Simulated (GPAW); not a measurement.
Computed results, one entry a study.

```cif
data_cu5hcs
_symmetry_space_group_name_H-M 'P 1'
_symmetry_Int_Tables_number 1
_cell_length_a 9.4963
_cell_length_b 9.0000
_cell_length_c 28.8923
_cell_angle_alpha 90.000
_cell_angle_beta 90.000
_cell_angle_gamma 90.000
_cell_volume 2469.34
loop_
_atom_site_label
_atom_site_type_symbol
_atom_site_fract_x
_atom_site_fract_y
_atom_site_fract_z
_atom_site_occupancy
Cu1 Cu 0.50000 0.50000 0.03980 1
Cu2 Cu 0.50000 0.50000 0.11941 1
Cu3 Cu 0.50000 0.50000 0.19901 1
Cu4 Cu 0.50000 0.50000 0.27862 1
Cu5 Cu 0.50000 0.50000 0.35823 1
S6 S 0.40489 0.50000 0.43181 1
H7 H 0.65776 0.50000 0.48722 1
C8 C 0.43518 0.50000 0.49089 1
C9 C 0.56482 0.50000 0.50911 1
H10 H 0.34224 0.50000 0.51278 1
S11 S 0.59511 0.50000 0.56819 1
Cu12 Cu 0.50000 0.50000 0.64177 1
Cu13 Cu 0.50000 0.50000 0.72138 1
Cu14 Cu 0.50000 0.50000 0.80099 1
Cu15 Cu 0.50000 0.50000 0.88059 1
Cu16 Cu 0.50000 0.50000 0.96020 1
_calc_subject 'Ballistic transport through ethene-1,2-dithiol between two Cu chains, cheap and dear'
_calc_method 'GPAW LCAO, PAW setups; Landauer transmission from Green's functions with principal layers (ASE), zero bias (and 1 further level or step)'
_calc_program 'GPAW 26.7.0'
_calc_settings_of_one_run 'DZP basis, PBE, grid spacing 0.2 Å, smearing width 0.1 eV, energies (-2, 2, 0.05) eV, broadening 0.0001 eV, 1×1×3 SCF mesh, 16 k-points along the leads, period 6.9 Å, temperature 500 K, bias (0.1, 0.2, 0.5, 1, 1.5, 2) V'
_calc_cost '6 runs, 8.6 min in all on 1 thread of Arm Neoverse N1, shared host (the runs of this entry)'
_calc_notes 'The geometry was built from estimated bond lengths and not relaxed, so the numbers describe this model structure. Chains and heavy atoms lie in or near one plane, so the lead’s one s-like channel couples little or not at all to the π orbitals, which are odd under that mirror; the current goes mainly through σ states, and a contact out of the plane would conduct differently. The currents use the zero-bias T(E) throughout, which holds only while the bias is small against the distance to the nearest feature. Within about eight thermal energies of the Fermi level ln T(E) bends sharply from one computed energy to the next, or the lead’s channel count changes, so the thermal averages, above all the thermopower, rest on an interpolation that may be rough.'
_calc_conductance '0.00351 G₀'
_calc_transmission_at_the_fermi_level_mean_of_the_spins '0.00139'
```

[Logs are printed without paths, hosts, clocks, repeated set-up lines and the standing remarks that a program may print on its own settings, such as how far it seeks lower states.]

[Hosts, paths, dates, database ids (printed as entryN), source tags and the programs' standing remarks are cut or masked in the printed files.]
